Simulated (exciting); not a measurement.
# Core excitons at the Mg K edge of MgB2C2

How far do the exchange and direct terms reshape the Mg K edge of MgB2C2?

Program: exciting sodium. Level of theory: X-ray absorption, core-level Bethe-Salpeter equation, exchange and statically screened direct term, Tamm-Dancoff, all-electron LAPW+lo LDA. Results are calculated unless marked as measured.

**1. Starting point**

It takes space group Pnnm (No. 58, orthorhombic). The conventional cell has a = 4.615 Å, b = 7.179 Å, c = 2.765 Å, α = 90.00°, β = 90.00°, γ = 90.00°. Nearest to Mg lie 6 C at 2.32 to 2.40 Å and 6 B at 2.42 to 2.44 Å. Nearest to C lie 3 B at 1.57 to 1.59 Å and 3 Mg at 2.32 to 2.40 Å. Nearest to B lie 3 C at 1.57 to 1.59 Å and 3 Mg at 2.42 to 2.44 Å. Farther neighbours are not listed.

Coordinates:

```cif
data_structure
_symmetry_space_group_name_H-M 'P 1'
_symmetry_Int_Tables_number 1
_cell_length_a 4.6148
_cell_length_b 7.1789
_cell_length_c 2.7653
_cell_angle_alpha 90.000
_cell_angle_beta 90.000
_cell_angle_gamma 90.000
_cell_volume 91.61
loop_
_atom_site_label
_atom_site_type_symbol
_atom_site_fract_x
_atom_site_fract_y
_atom_site_fract_z
_atom_site_occupancy
Mg1 Mg 0.00000 0.00000 0.00000 1
Mg2 Mg 0.50000 0.50000 0.50000 1
C3 C 0.28548 0.27966 0.00000 1
C4 C 0.71452 0.72034 0.00000 1
C5 C 0.21452 0.77966 0.50000 1
C6 C 0.78548 0.22034 0.50000 1
B7 B 0.38345 0.77037 0.00000 1
B8 B 0.61655 0.22963 0.00000 1
B9 B 0.11655 0.27037 0.50000 1
B10 B 0.88345 0.72963 0.50000 1
```

Differences between curves are given as r.m.s. difference over r.m.s. height.

**2. The self-consistent potential**

The species files are the program's own, with muffin-tin radii set in the input.

The input, input.xml:

```
<input>
  <title>MgB2C2</title>
  <structure speciespath="." autormt="false" epslat="1.0e-5">
    <crystal>
      <basevect>8.7206584185 0.0000000000 0.0000000000</basevect>
      <basevect>0.0000000000 13.5661008463 0.0000000000</basevect>
      <basevect>0.0000000000 0.0000000000 5.2256526406</basevect>
    </crystal>
    <species speciesfile="Mg.xml" rmt="2.086">
      <atom coord="0.0000000000 0.0000000000 0.0000000000"/>
      <atom coord="0.5000000000 0.5000000000 0.5000000000"/>
    </species>
    <species speciesfile="C.xml" rmt="1.438">
      <atom coord="0.2854760000 0.2796595800 0.0000000000"/>
      <atom coord="0.7145240000 0.7203404200 0.0000000000"/>
      <atom coord="0.2145240000 0.7796595800 0.5000000000"/>
      <atom coord="0.7854760000 0.2203404200 0.5000000000"/>
    </species>
    <species speciesfile="B.xml" rmt="1.438">
      <atom coord="0.3834509400 0.7703743100 0.0000000000"/>
      <atom coord="0.6165490600 0.2296256900 0.0000000000"/>
      <atom coord="0.1165490600 0.2703743100 0.5000000000"/>
      <atom coord="0.8834509400 0.7296256900 0.5000000000"/>
    </species>
  </structure>
  <groundstate do="fromscratch" xctype="LDA_PW" ngridk="4 2 6" rgkmax="6.5" gmaxvr="14" nempty="8" swidth="0.001" maxscl="100" epsengy="1e-5"/>
</input>
```

Started as:

```sh
$ OMP_NUM_THREADS=1 mpirun -n 2 exciting
```

The program printed:

```text
EXCITING SODIUM started
********************************************************************************
* Ground-state run starting from atomic densities                              *
********************************************************************************
+ Starting initialization                                                      +
 Lattice vectors (cartesian) :
      8.7206584185      0.0000000000      0.0000000000
      0.0000000000     13.5661008463      0.0000000000
      0.0000000000      0.0000000000      5.2256526406
 Reciprocal lattice vectors (cartesian) :
      0.7204943716      0.0000000000      0.0000000000
      0.0000000000      0.4631533687      0.0000000000
      0.0000000000      0.0000000000      1.2023733186
 Unit cell volume                           :     618.2225682192
 Brillouin zone volume                      :       0.4012312494
 Species :    1 (Mg)
     parameters loaded from                 :    Mg.xml
     name                                   :    magnesium
     nuclear charge                         :     -12.00000000
     electronic charge                      :      12.00000000
     atomic mass                            :   44305.30463000
     muffin-tin radius                      :       2.08600000
     # of radial points in muffin-tin       :     300
     atomic positions (lattice) :
       1 :   0.00000000  0.00000000  0.00000000
       2 :   0.50000000  0.50000000  0.50000000
 Species :    2 (C)
     parameters loaded from                 :    C.xml
     name                                   :    carbon
     nuclear charge                         :      -6.00000000
     electronic charge                      :       6.00000000
     atomic mass                            :   21894.16673000
     muffin-tin radius                      :       1.43800000
     # of radial points in muffin-tin       :     250
     atomic positions (lattice) :
       1 :   0.28547600  0.27965958  0.00000000
       2 :   0.71452400  0.72034042  0.00000000
       3 :   0.21452400  0.77965958  0.50000000
       4 :   0.78547600  0.22034042  0.50000000
 Species :    3 (B)
     parameters loaded from                 :    B.xml
     name                                   :    boron
     nuclear charge                         :      -5.00000000
     electronic charge                      :       5.00000000
     atomic mass                            :   19707.24741000
     muffin-tin radius                      :       1.43800000
     # of radial points in muffin-tin       :     250
     atomic positions (lattice) :
       1 :   0.38345094  0.77037431  0.00000000
       2 :   0.61654906  0.22962569  0.00000000
       3 :   0.11654906  0.27037431  0.50000000
       4 :   0.88345094  0.72962569  0.50000000
 Total number of atoms per unit cell        :      10
 Spin treatment                             :    spin-unpolarised
 Number of Bravais lattice symmetries       :       8
 Number of crystal symmetries               :       8
 k-point grid                               :       4    2    6
 Total number of k-points                   :      24
 k-point set is reduced with crystal symmetries
 R^MT_min * |G+k|_max (rgkmax)              :       6.50000000
 Species with R^MT_min                      :       2 (C)
 Maximum |G+k| for APW functions            :       4.52016690
 Maximum |G| for potential and density      :      14.00000000
 G-vector grid sizes                        :      40    64    24
 Total number of G-vectors                  :   28737
 Maximum angular momentum used for
     APW functions                          :       8
     computing H and O matrix elements      :       8
     potential and density                  :       8
     inner part of muffin-tin               :       2
 Total nuclear charge                       :     -68.00000000
 Total electronic charge                    :      68.00000000
 Total core charge                          :      20.00000000
 Total valence charge                       :      48.00000000
 Number of empty states                     :       8
 Total number of valence states             :      33
 Maximum Hamiltonian size                   :    1032
 Maximum number of plane-waves              :     984
 Total number of local-orbitals             :      48
 Exchange-correlation type                  :       3
     Perdew-Wang, Phys. Rev. B 45, 13244 (1992)
 Smearing scheme                            :    Gaussian
 Smearing width                             :       0.00100000
 Using multisecant Broyden potential mixing
+ Ending initialization                                                        +
********************************************************************************
* Groundstate module started                                                   *
********************************************************************************
 Output level for this task is set to normal
+ Self-consistent loop started                                                 +
 Density and potential initialised from atomic data
+ SCF iteration number :    1                                                  +
 Total energy                               :      -655.02660978
 _______________________________________________________________
 Fermi energy                               :         0.19225185
 Kinetic energy                             :       643.08477123
 Coulomb energy                             :     -1230.40549912
 Exchange energy                            :       -62.98106018
 Correlation energy                         :        -4.72482170
 DOS at Fermi energy (states/Ha/cell)       :         0.00000000
 Electron charges :
     core                                   :        20.00000000
     core leakage                           :         0.00395383
     valence                                :        48.00000000
     interstitial                           :        15.28789195
     charge in muffin-tin spheres :
                  atom     1    Mg          :        10.31621933
                  atom     2    Mg          :        10.31621933
                  atom     3     C          :         4.75142152
                  atom     4     C          :         4.75142152
                  atom     5     C          :         4.75142152
                  atom     6     C          :         4.75142152
                  atom     7     B          :         3.26849582
                  atom     8     B          :         3.26849582
                  atom     9     B          :         3.26849582
                  atom    10     B          :         3.26849582
     total charge in muffin-tins            :        52.71210805
     total charge                           :        68.00000000
 Estimated fundamental gap                  :         0.11447032
        valence-band maximum at   16      0.0000  0.5000  0.3333
     conduction-band minimum at    7      0.0000  0.0000  0.1667
[... further iterations ...]
| Convergence targets achieved. Performing final SCF iteration                 +
 Total energy                               :      -648.85512377
 _______________________________________________________________
 Fermi energy                               :         0.25042444
 Kinetic energy                             :       646.82467577
 Coulomb energy                             :     -1228.59222193
 Exchange energy                            :       -62.39525832
 Correlation energy                         :        -4.69231928
 DOS at Fermi energy (states/Ha/cell)       :         0.00000000
 Electron charges :
     core                                   :        20.00000000
     core leakage                           :         0.00397994
     valence                                :        48.00000000
     interstitial                           :        16.51224131
     charge in muffin-tin spheres :
                  atom     1    Mg          :        10.48852096
                  atom     2    Mg          :        10.48852096
                  atom     3     C          :         4.35251602
                  atom     4     C          :         4.35251602
                  atom     5     C          :         4.35251602
                  atom     6     C          :         4.35251602
                  atom     7     B          :         3.27516317
                  atom     8     B          :         3.27516317
                  atom     9     B          :         3.27516317
                  atom    10     B          :         3.27516317
     total charge in muffin-tins            :        51.48775869
     total charge                           :        68.00000000
 Estimated fundamental gap                  :         0.05048200
        valence-band maximum at    1      0.0000  0.0000  0.0000
     conduction-band minimum at    7      0.0000  0.0000  0.1667
+ Self-consistent loop stopped                                                 +
 STATE.OUT is written
********************************************************************************
* Groundstate module stopped                                                   *
********************************************************************************
 Total time spent (seconds)                 :       805.27
- CAUTION! Warnings have been written in file WARNING.OUT !                    -
| EXCITING SODIUM stopped                                                      =
```

The job ended after 13 min (2 MPI ranks of Intel Xeon at 2.50GHz (Skylake/Cascade Lake), shared host).

The warnings file holds hints only, no warning.

The mesh shows a gap of 1.37 eV. Core levels (Dirac, from the valence top):

| atom | level | energy (eV) |
| --- | --- | --- |
| Mg | 1s1/2 | -1248.6 |
| C | 1s1/2 | -261.0 |
| B | 1s1/2 | -170.0 |

**3. A richer basis for the empty states**

Each species file gets more local orbitals, built from u and its energy derivative at 0.15 Ha and u at 0.9 Ha.

input.xml is that of step 2.

The input, SPECIES.xml, added lines:

```
<lo l="L">  <!-- L = 0, 1, 2 -->
  <wf matchingOrder="0" trialEnergy="0.1500" searchE="false"/>
  <wf matchingOrder="1" trialEnergy="0.1500" searchE="false"/>
  <wf matchingOrder="0" trialEnergy="0.9000" searchE="false"/>
</lo>
```

Started as:

```sh
$ OMP_NUM_THREADS=1 mpirun -n 2 exciting
```

The program printed:

```text
EXCITING SODIUM started
********************************************************************************
* Ground-state run starting from atomic densities                              *
********************************************************************************
+ Starting initialization                                                      +
[... lattice and species ...]
 Spin treatment                             :    spin-unpolarised
 Number of Bravais lattice symmetries       :       8
[...]
+ Self-consistent loop stopped                                                 +
 STATE.OUT is written
********************************************************************************
* Groundstate module stopped                                                   *
********************************************************************************
 Total time spent (seconds)                 :       649.39
- CAUTION! Warnings have been written in file WARNING.OUT !                    -
| EXCITING SODIUM stopped                                                      =
[key lines of the parts left out:]
Total energy                               :      -648.85600104
Fermi energy                               :         0.25054916
```

Run time: 11 min. Hardware: 2 MPI ranks.

Against the first ground state the total energy moves by -2 meV an atom and the gap by 0.00 eV.

(Part 1 of 3 ends here.)

[Banner, clock and machine lines of the logs are left out without a mark of their own.]

[Logs are printed without paths, hosts, clocks, repeated set-up lines and the standing remarks that a program may print on its own settings, such as how far it seeks lower states.]

[Hosts, paths, dates, database ids (printed as entryN), source tags and the programs' standing remarks are cut or masked in the printed files.]
